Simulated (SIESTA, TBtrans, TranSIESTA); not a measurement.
# Au chain with one bond drawn out by 0.3 Å: electron transport, first of a series, part 2 of 3

How does the conductance change along a series of junctions, the first being Au chain with one bond drawn out by 0.3 Å? The current runs along the third cell vector; the first and last atoms are layers of the leads.

SIESTA 5.4.2, TranSIESTA 5.4.2 and TBtrans 5.4.2; PBE, numerical atomic orbitals (DZP), PseudoDojo norm-conserving files converted to PSML; Green functions with half-infinite leads (the session's first sound run).

So far. Step 2 (Bulk run of the lead): SIESTA lists orbital radii in bohr. The longest on the lead's atoms, 6.13 bohr, is 3.24 Å, so two such orbitals overlap up to 6.49 Å; the nearest atoms of layers two apart are 10.40 Å apart. The projectors of the pseudopotentials let the Hamiltonian reach a little farther than the overlap. Step 3 (The junction at zero bias, case stretch 0.3 Å): The open region is not held to a fixed charge; it ends 0.0058 electron under neutrality, which is small.

## Step 4: T(E) at 0 V, case stretch 0.3 Å

This step: PBE, numerical atomic orbitals (DZP), PseudoDojo norm-conserving files converted to PSML; open system by non-equilibrium Green functions (TBtrans 5.4.2).

With the Hamiltonian fixed, the transmission follows on an energy grid along the real axis; no further self-consistency is needed.

The input, TBT.fdf:

```
TS.Voltage 0 eV
%block TBT.k
  1 0 0 0.0
  0 1 0 0.0
  0 0 1 0.0
%endblock TBT.k
%block TBT.Contour.line
  from -2.0125 eV to 2.0125 eV
  delta 0.025 eV
  method mid-rule
%endblock TBT.Contour.line
TBT.T.Bulk true
TBT.DOS.Gf true
TBT.T.Eig 3
TBT.Elecs.Eta 0.0001 eV
TBT.DOS.A true
TBT.Current.Orb true
%include DEV.fdf
```

Started as:

```bash
> OMP_NUM_THREADS=1 mpirun -n 2 tbtrans TBT.fdf > s0.tbt0.out
```

The log of the run:

```text
[set-up: chosen lines alone; mixer, timer, moment and ruler lines and repeats of a warning are left out throughout]
                           *  WELCOME TO TBtrans  *
reinit: Reading from file TBT.fdf
reinit: System Label: DEV
tbt: Number of transport k-points = 1
tbt: Electronic temperature (reference)             =  300.0000 K
tbt: No applied bias
tbt:           >> Electrodes <<
tbt: >> Left
tbt:   Chemical shift                               =    0.000000 eV
tbt:   Electronic temperature                       =  300.000000 K
tbt:   Electrode self-energy imaginary Eta          =  0.1000E-03 eV
tbt: >> Right
tbt:   Chemical shift                               =    0.000000 eV
tbt:   Electronic temperature                       =  300.000000 K
tbt:   Electrode self-energy imaginary Eta          =  0.1000E-03 eV
ts:              >> TBtrans contour <<
 Left principal cell is perfect!
 Right principal cell is perfect!
Region (4): [A]-device
  [ 4 -- 7 ]
  [ 1 -- 3 ]
  [ 4 -- 5 ]
  [ 8 -- 10 ]
  [ 6 -- 7 ]
Region (3): [TRI] device region
tbt: [memory] sum of electrode and sparse: 626.359 kB
tbt: Estimated file size of DEV.TBT.nc: 2.638 MB
[...]
Currents (ensure entire Fermi function window):
Left -> Right, V [V] / I [A]:  0.00000     V /  0.00000     A
Left -> Right, V [V] / P [W]:  0.00000     V /  0.00000     W
```

Wall time 2.5 s (2 MPI ranks of Arm Neoverse V1, shared host); peak memory 0.18 GiB.

Numbers from this step:

```
transmission at the Fermi level : 0.9471
open channels of the lead       : 0.9996
conductance                     : 1.507 G₀
thermopower                     : 60.77 μV/K
```

One spin. The transmission by energy, zero at the Fermi level:

```csv
energy (eV),transmission
-2.000,1.76
-1.800,1.99
-1.600,2.12
-1.400,2.19
-1.200,2.22
-1.000,2.56
-0.875,3.62
-0.800,3.41
-0.600,3.02
-0.400,3.19
-0.200,3.38
-0.150,3.42
0.000,0.947
0.200,0.956
0.400,0.962
0.600,0.965
0.800,0.967
1.000,0.969
1.200,0.970
1.400,0.972
1.600,0.973
1.800,0.975
2.000,0.977
```

Mulliken DOS an atom, one spin over height of the atomic layer and energy from the Fermi level.

Ten even steps from '_' (0.08 states/eV) to '@' (5.94 states/eV), each cell a mean:
```
________
________
________
________
________
________
________
________
________
________
________
==----==
--::::--
::::::::
::::::::
++@@@@++
@@****@@
........
__....__
__....__
__....__
........
```
Columns: height of the atomic layer (Å) from 9.1 to 17.2 (not evenly spaced); rows upwards: energy from the Fermi level (eV) from -2 to 2.

One spin. Open channels of the lead against energy, zero at the Fermi level:

energy (eV), open channels of the lead and a bar from the least value:
```
   -2.000       3.00 ############
   -1.900       3.00 ############
   -1.800       3.00 ############
   -1.700       3.00 ############
   -1.600       3.00 ############
   -1.500       3.00 ############
   -1.400       3.00 ############
   -1.300       3.00 ############
   -1.200       3.00 ############
   -1.100       4.99 ########################
   -1.000       5.99 ##############################
   -0.900       5.99 ##############################
   -0.800       5.99 ##############################
   -0.700       4.00 ##################
   -0.600       4.00 ##################
   -0.500       4.00 ##################
   -0.400       4.00 ##################
   -0.300       4.00 ##################
   -0.200       4.00 ##################
   -0.100       3.00 ############
    0.000       1.00 
    0.100       1.00 
    0.200       1.00 
    0.300       1.00 
    0.400       1.00 
    0.500       1.00 
    0.600       1.00 
    0.700       1.00 
    0.800       1.00 
    0.900       1.00 
    1.000       1.00 
    1.100       1.00 
    1.200       1.00 
    1.300       1.00 
    1.400       1.00 
    1.500       1.00 
    1.600       1.00 
    1.700       1.00 
    1.800       1.00 
    1.900       1.00 
    2.000       1.00
```

The eigenchannel transmission by energy, zero at the Fermi level:

```csv
energy (eV),channel 1,channel 2 = channel 3
-2.000,0.853,0.454
-1.900,0.855,0.518
-1.800,0.857,0.569
-1.700,0.858,0.606
-1.600,0.858,0.633
-1.500,0.857,0.653
-1.400,0.856,0.666
-1.300,0.854,0.677
-1.200,0.851,0.685
-1.100,0.848,0.693
-1.000,0.851,0.701
-0.900,0.859,0.710
-0.800,0.877,0.721
-0.700,0.905,0.735
-0.600,0.934,0.751
-0.500,0.956,0.770
-0.400,0.969,0.792
-0.300,0.978,0.817
-0.200,0.987,0.843
-0.100,0.941,0.862
0.000,0.947,1.2e-6
0.100,0.952,7.0e-9
0.200,0.956,8.2e-10
0.300,0.959,1.9e-10
0.400,0.962,6.2e-11
0.500,0.963,2.5e-11
0.600,0.965,1.1e-11
0.700,0.966,5.8e-12
0.800,0.967,3.3e-12
0.900,0.968,2.0e-12
1.000,0.969,1.2e-12
1.100,0.969,8.4e-13
1.200,0.970,5.9e-13
1.300,0.971,4.3e-13
1.400,0.972,3.2e-13
1.500,0.972,2.5e-13
1.600,0.973,2.0e-13
1.700,0.974,1.7e-13
1.800,0.975,1.5e-13
1.900,0.976,1.3e-13
2.000,0.977,1.2e-13
```

The conductance is 1.51 G0. That is a thermal mean; T at the Fermi level itself gives 0.947 G0. By hand: With G0 = 2e²/h = 77.48 µS, G = 1.51 × 77.48 µS = 117 µS, a resistance of 8.57 kΩ.

## Step 5: Self-consistent junction, 0 V, case stretch 0.7 Å

This step: PBE, numerical atomic orbitals (DZP), PseudoDojo norm-conserving files converted to PSML; open system by non-equilibrium Green functions (TranSIESTA 5.4.2).

Changed here: stretch 0.7 Å.

The input, DEV.fdf:

```
SystemLabel DEV
NumberOfAtoms 10
NumberOfSpecies 1
%block ChemicalSpeciesLabel
  1 79 Au
%endblock ChemicalSpeciesLabel
LatticeConstant 1.0 Ang
%block LatticeVectors
  9.000000 0.000000 0.000000
  0.000000 9.000000 0.000000
  0.000000 0.000000 26.700000
%endblock LatticeVectors
AtomicCoordinatesFormat Ang
%block AtomicCoordinatesAndAtomicSpecies
  4.500000 4.500000 1.300000 1
  4.500000 4.500000 3.900000 1
  4.500000 4.500000 6.500000 1
  4.500000 4.500000 9.100000 1
  4.500000 4.500000 11.700000 1
  4.500000 4.500000 15.000000 1
  4.500000 4.500000 17.600000 1
  4.500000 4.500000 20.200000 1
  4.500000 4.500000 22.800000 1
  4.500000 4.500000 25.400000 1
%endblock AtomicCoordinatesAndAtomicSpecies
XC.Functional GGA
XC.Authors PBE
PAO.BasisSize DZP
PAO.EnergyShift 0.01 Ry
PAO.SplitNorm 0.15
Mesh.Cutoff 300 Ry
ElectronicTemperature 300 K
Spin non-polarized
MaxSCFIterations 200
SCF.MustConverge true
SCF.DM.Tolerance 0.002
SCF.H.Tolerance 0.03 eV
TS.SCF.DM.Tolerance 0.0001
TS.SCF.H.Tolerance 2.205e-04 Ry
SCF.Mixer.Method Pulay
SCF.Mixer.Weight 0.1
SCF.Mixer.History 10
WriteMullikenPop 1
%block kgrid.MonkhorstPack
  1 0 0 0.0
  0 1 0 0.0
  0 0 6 0.0
%endblock kgrid.MonkhorstPack
%block TS.Elecs
  Left
  Right
%endblock TS.Elecs
%block TS.Elec.Left
  HS ELEC.TSHS
  DM-init bulk
  chemical-potential Left
  semi-inf-direction -A3
  electrode-position 1
  bulk true
  Eta 0.0001 eV
  Out-of-core true
  tbt.Out-of-core false
%endblock TS.Elec.Left
%block TS.Elec.Right
  HS ELEC.TSHS
  DM-init bulk
  chemical-potential Right
  semi-inf-direction +A3
  electrode-position end -1
  bulk true
  Eta 0.0001 eV
  Out-of-core true
  tbt.Out-of-core false
%endblock TS.Elec.Right
%block TS.ChemPots
  Left
  Right
%endblock TS.ChemPots
%block TS.ChemPot.Left
  mu V/2
  contour.eq
    begin
      C-Left
      T-Left
    end
%endblock TS.ChemPot.Left
%block TS.Contour.C-Left
  part circle
  from -130.0 eV + V/2 to -10 kT + V/2
  points 40
  method g-legendre
%endblock TS.Contour.C-Left
%block TS.Contour.T-Left
  part tail
  from prev to inf
  points 10
  method g-fermi
%endblock TS.Contour.T-Left
%block TS.ChemPot.Right
  mu -V/2
  contour.eq
    begin
      C-Right
      T-Right
    end
%endblock TS.ChemPot.Right
%block TS.Contour.C-Right
  part circle
  from -130.0 eV - V/2 to -10 kT - V/2
  points 40
  method g-legendre
%endblock TS.Contour.C-Right
%block TS.Contour.T-Right
  part tail
  from prev to inf
  points 10
  method g-fermi
%endblock TS.Contour.T-Right
TS.Elecs.Neglect.Principal true
TS.Contours.Eq.Pole 2.5 eV
%block TS.Contours.nEq
  neq
%endblock TS.Contours.nEq
%block TS.Contour.nEq.neq
  part line
  from -|V|/2 - 5 kT to |V|/2 + 5 kT
  delta 0.02 eV
  method mid-rule
%endblock TS.Contour.nEq.neq
SaveElectrostaticPotential true
DM.UseSaveDM true
SolutionMethod transiesta
TS.Voltage 0 eV
TS.SCF.dQ.Converge false
TS.Contours.nEq.Eta 0.005 eV
```

Started as:

```bash
> OMP_NUM_THREADS=1 mpirun -n 2 siesta DEV.fdf > s1.scf0.out
```

The log of the run:

```text
[...]
initatomlists: Number of atoms, orbitals, and projectors:     10   190   250
siesta: k-grid: Number of k-points = 4
ts: Voltage                                         =    0.0000 Volts
Attempting to read DM, EDM from TSDE file... Failed...
Attempting to read DM from file... Failed...
InitMesh: MESH = 96 x 96 x 288 = 2654208
[...]
iscf     Eharris(eV)        E_KS(eV)     FreeEng(eV)     dDmax    Ef(eV) dHmax(eV)
[...]
ts-scf:   10   -47680.723128   -47680.712177   -47680.712177  0.000739 -5.298321  0.009616
[...]
ts-q:    75.577    56.557     0.426    56.557     0.426 -0.140E-01
ts-scf:   13   -47680.717963   -47680.718148   -47680.718148  0.000007 -5.298321  0.000077
[...]
SCF Convergence by DM+H criterion
max |DM_out - DM_in|         :     0.0000073042
max |H_out - H_in|      (eV) :     0.0000769981
     Q(TS) - Q(dev)          :    -0.0140140736
SCF cycle converged after 13 iterations
Total charge                  [Q]  :    189.98599
Excess charge                [dQ]  : -1.40141E-02
siesta:         Total =  -40288.199969
siesta:         Fermi =      -5.298321
dhscf: Vacuum level (max, mean) =    0.104843    0.062501 eV
Job completed
```

It took 35 s on 2 MPI ranks; peak memory 0.69 GiB.

The open region is not held to a fixed charge; it ends 0.014 electron under neutrality, which is small.

## Step 6: T(E) at 0 V, case stretch 0.7 Å

This step: PBE, numerical atomic orbitals (DZP), PseudoDojo norm-conserving files converted to PSML; open system by non-equilibrium Green functions (TBtrans 5.4.2).

TBT.fdf is that of step 4.

Started as:

```bash
> OMP_NUM_THREADS=1 mpirun -n 2 tbtrans TBT.fdf > s1.tbt0.out
```

The log of the run:

```text
[set-up: chosen lines alone; mixer, timer, moment and ruler lines and repeats of a warning are left out throughout]
                           *  WELCOME TO TBtrans  *
reinit: Reading from file TBT.fdf
reinit: System Label: DEV
tbt: Number of transport k-points = 1
tbt: Electronic temperature (reference)             =  300.0000 K
tbt: No applied bias
tbt:           >> Electrodes <<
tbt: >> Left
tbt:   Chemical shift                               =    0.000000 eV
tbt:   Electronic temperature                       =  300.000000 K
[...]
tbt:   Chemical shift                               =    0.000000 eV
tbt:   Electronic temperature                       =  300.000000 K
tbt:   Electrode self-energy imaginary Eta          =  0.1000E-03 eV
ts:              >> TBtrans contour <<
 Left principal cell is perfect!
 Right principal cell is perfect!
Region (4): [A]-device
  [ 4 -- 7 ]
  [ 1 -- 3 ]
  [ 4 -- 5 ]
  [ 8 -- 10 ]
  [ 6 -- 7 ]
Region (3): [TRI] device region
tbt: [memory] sum of electrode and sparse: 619.352 kB
tbt: Estimated file size of DEV.TBT.nc: 2.553 MB
[...]
Currents (ensure entire Fermi function window):
Left -> Right, V [V] / I [A]:  0.00000     V /  0.00000     A
Left -> Right, V [V] / P [W]:  0.00000     V /  0.00000     W
```

The job ended after 2.5 s (2 MPI ranks; peak memory 0.19 GiB).

One spin. Table of transmission by energy, zero at the Fermi level:

```csv
energy (eV),transmission
-2.000,0.547
-1.800,0.641
-1.600,0.721
-1.400,0.762
-1.200,0.772
-1.000,0.780
-0.875,1.13
-0.800,0.955
-0.600,1.15
-0.400,1.41
-0.200,1.69
-0.150,1.81
0.000,0.743
0.200,0.766
0.400,0.781
0.600,0.791
0.800,0.800
1.000,0.807
1.200,0.815
1.400,0.823
1.600,0.832
1.800,0.841
2.000,0.851
```

The conductance is 0.957 G0, 0.64 times that of the case stretch 0.3 Å. That is a thermal mean; T at the Fermi level itself gives 0.743 G0.

## Step 7: Self-consistent junction, 0 V, case stretch 1.2 Å

This step: PBE, numerical atomic orbitals (DZP), PseudoDojo norm-conserving files converted to PSML; open system by non-equilibrium Green functions (TranSIESTA 5.4.2).

Changed here: stretch 1.2 Å.

Changes to DEV.fdf since step 5:

```diff
@@ -10,3 +10,3 @@
   0.000000 9.000000 0.000000
-  0.000000 0.000000 26.700000
+  0.000000 0.000000 27.200000
 %endblock LatticeVectors
@@ -19,7 +19,7 @@
   4.500000 4.500000 11.700000 1
-  4.500000 4.500000 15.000000 1
-  4.500000 4.500000 17.600000 1
-  4.500000 4.500000 20.200000 1
-  4.500000 4.500000 22.800000 1
-  4.500000 4.500000 25.400000 1
+  4.500000 4.500000 15.500000 1
+  4.500000 4.500000 18.100000 1
+  4.500000 4.500000 20.700000 1
+  4.500000 4.500000 23.300000 1
+  4.500000 4.500000 25.900000 1
 %endblock AtomicCoordinatesAndAtomicSpecies
```

Started as:

```bash
> OMP_NUM_THREADS=1 mpirun -n 2 siesta DEV.fdf > s2.scf0.out
```

The log of the run:

```text
[...]
initatomlists: Number of atoms, orbitals, and projectors:     10   190   250
siesta: k-grid: Number of k-points = 4
ts: Voltage                                         =    0.0000 Volts
Attempting to read DM, EDM from TSDE file... Failed...
Attempting to read DM from file... Failed...
InitMesh: MESH = 96 x 96 x 288 = 2654208
[...]
iscf     Eharris(eV)        E_KS(eV)     FreeEng(eV)     dDmax    Ef(eV) dHmax(eV)
[...]
ts-scf:   10   -47680.361588   -47680.355583   -47680.355583  0.002095 -5.277653  0.020822
[...]
ts-q:    75.587    56.557     0.418    56.557     0.418 -0.196E-01
ts-scf:   13   -47680.368630   -47680.368189   -47680.368189  0.000024 -5.277653  0.000227
[...]
SCF Convergence by DM+H criterion
max |DM_out - DM_in|         :     0.0000241766
max |H_out - H_in|      (eV) :     0.0002268977
     Q(TS) - Q(dev)          :    -0.0196141855
SCF cycle converged after 13 iterations
Total charge                  [Q]  :    189.98039
Excess charge                [dQ]  : -1.96142E-02
siesta:         Total =  -40287.850009
siesta:         Fermi =      -5.277653
dhscf: Vacuum level (max, mean) =    0.104839    0.033914 eV
Job completed
```

Wall time 41 s (2 MPI ranks); peak memory 0.65 GiB.

The open region is not held to a fixed charge; it ends 0.020 electron under neutrality, which is small.

## Step 8: Transmission at zero bias, case stretch 1.2 Å

This step: PBE, numerical atomic orbitals (DZP), PseudoDojo norm-conserving files converted to PSML; open system by non-equilibrium Green functions (TBtrans 5.4.2).

TBT.fdf is that of step 6.

Started as:

```bash
> OMP_NUM_THREADS=1 mpirun -n 2 tbtrans TBT.fdf > s2.tbt0.out
```

The log of the run:

```text
[set-up: chosen lines alone; mixer, timer, moment and ruler lines and repeats of a warning are left out throughout]
                           *  WELCOME TO TBtrans  *
reinit: Reading from file TBT.fdf
reinit: System Label: DEV
tbt: Number of transport k-points = 1
tbt: Electronic temperature (reference)             =  300.0000 K
tbt: No applied bias
tbt:           >> Electrodes <<
tbt: >> Left
tbt:   Chemical shift                               =    0.000000 eV
tbt:   Electronic temperature                       =  300.000000 K
[...]
tbt:   Chemical shift                               =    0.000000 eV
tbt:   Electronic temperature                       =  300.000000 K
tbt:   Electrode self-energy imaginary Eta          =  0.1000E-03 eV
ts:              >> TBtrans contour <<
 Left principal cell is perfect!
 Right principal cell is perfect!
Region (4): [A]-device
  [ 4 -- 7 ]
  [ 1 -- 3 ]
  [ 4 -- 5 ]
  [ 8 -- 10 ]
  [ 6 -- 7 ]
Region (3): [TRI] device region
tbt: [memory] sum of electrode and sparse: 605.438 kB
tbt: Estimated file size of DEV.TBT.nc: 2.383 MB
[...]
Currents (ensure entire Fermi function window):
Left -> Right, V [V] / I [A]:  0.00000     V /  0.00000     A
Left -> Right, V [V] / P [W]:  0.00000     V /  0.00000     W
```

Elapsed: 2.5 s, on 2 MPI ranks; peak memory 0.19 GiB.

One spin. The transmission by energy, zero at the Fermi level:

energy (eV), transmission and a bar from the least value:
```
   -2.000      0.138 
   -1.900      0.143 
   -1.800      0.148 
   -1.700      0.153 #
   -1.600      0.156 #
   -1.500      0.158 #
   -1.400      0.157 #
   -1.300      0.155 #
   -1.200      0.150 
   -1.100      0.143 
   -1.000      0.141 
   -0.900      0.166 #
   -0.800      0.183 ##
   -0.700      0.239 ####
   -0.600      0.328 #######
   -0.500      0.431 ###########
   -0.400      0.525 ###############
   -0.300      0.607 ##################
   -0.200      0.713 ######################
   -0.125      0.925 ##############################
   -0.100      0.552 ################
    0.000      0.420 ###########
    0.100      0.426 ###########
    0.200      0.434 ###########
    0.300      0.441 ############
    0.400      0.447 ############
    0.500      0.454 ############
    0.600      0.459 ############
    0.700      0.465 ############
    0.800      0.470 #############
    0.900      0.476 #############
    1.000      0.482 #############
    1.100      0.488 #############
    1.200      0.494 ##############
    1.300      0.500 ##############
    1.400      0.507 ##############
    1.500      0.514 ##############
    1.600      0.522 ###############
    1.700      0.530 ###############
    1.800      0.538 ###############
    1.900      0.547 ################
    2.000      0.556 ################
```

The conductance is 0.461 G0, 0.31 times that of the case stretch 0.3 Å.

## Step 9: Self-consistent junction, 0 V, case stretch 1.8 Å

This step: PBE, numerical atomic orbitals (DZP), PseudoDojo norm-conserving files converted to PSML; open system by non-equilibrium Green functions (TranSIESTA 5.4.2).

Changed here: stretch 1.8 Å.

Changes to DEV.fdf since step 7:

```diff
@@ -10,3 +10,3 @@
   0.000000 9.000000 0.000000
-  0.000000 0.000000 27.200000
+  0.000000 0.000000 27.800000
 %endblock LatticeVectors
@@ -19,7 +19,7 @@
   4.500000 4.500000 11.700000 1
-  4.500000 4.500000 15.500000 1
-  4.500000 4.500000 18.100000 1
-  4.500000 4.500000 20.700000 1
-  4.500000 4.500000 23.300000 1
-  4.500000 4.500000 25.900000 1
+  4.500000 4.500000 16.100000 1
+  4.500000 4.500000 18.700000 1
+  4.500000 4.500000 21.300000 1
+  4.500000 4.500000 23.900000 1
+  4.500000 4.500000 26.500000 1
 %endblock AtomicCoordinatesAndAtomicSpecies
```

Started as:

```bash
> OMP_NUM_THREADS=1 mpirun -n 2 siesta DEV.fdf > s3.scf0.out
```

The log of the run:

```text
[...]
initatomlists: Number of atoms, orbitals, and projectors:     10   190   250
siesta: k-grid: Number of k-points = 4
ts: Voltage                                         =    0.0000 Volts
Attempting to read DM, EDM from TSDE file... Failed...
Attempting to read DM from file... Failed...
InitMesh: MESH = 96 x 96 x 300 = 2764800
[...]
iscf     Eharris(eV)        E_KS(eV)     FreeEng(eV)     dDmax    Ef(eV) dHmax(eV)
[...]
ts-scf:   10   -47680.238120   -47680.210248   -47680.210248  0.002911 -5.256321  0.018397
[...]
ts-q:    75.595    56.557     0.413    56.557     0.413 -0.218E-01
ts-scf:   13   -47680.198555   -47680.197615   -47680.197615  0.000063 -5.256321  0.000644
[...]
SCF Convergence by DM+H criterion
max |DM_out - DM_in|         :     0.0000634265
max |H_out - H_in|      (eV) :     0.0006438825
     Q(TS) - Q(dev)          :    -0.0217513277
SCF cycle converged after 13 iterations
Total charge                  [Q]  :    189.97825
Excess charge                [dQ]  : -2.17513E-02
siesta:         Total =  -40287.679436
siesta:         Fermi =      -5.256321
dhscf: Vacuum level (max, mean) =    0.104835    0.010107 eV
Job completed
```

The job ended after 38 s (2 MPI ranks; peak memory 0.66 GiB).

The open region is not held to a fixed charge; it ends 0.022 electron under neutrality, which is small.

[end of part 2 of 3]

[Logs are printed without paths, hosts, clocks, repeated set-up lines and the standing remarks that a program may print on its own settings, such as how far it seeks lower states.]

[Hosts, paths, dates, database ids (printed as entryN), source tags and the programs' standing remarks are cut or masked in the printed files.]

[The hand estimate by Mott's formula is printed only where it lies within 25 % of the full integral.]
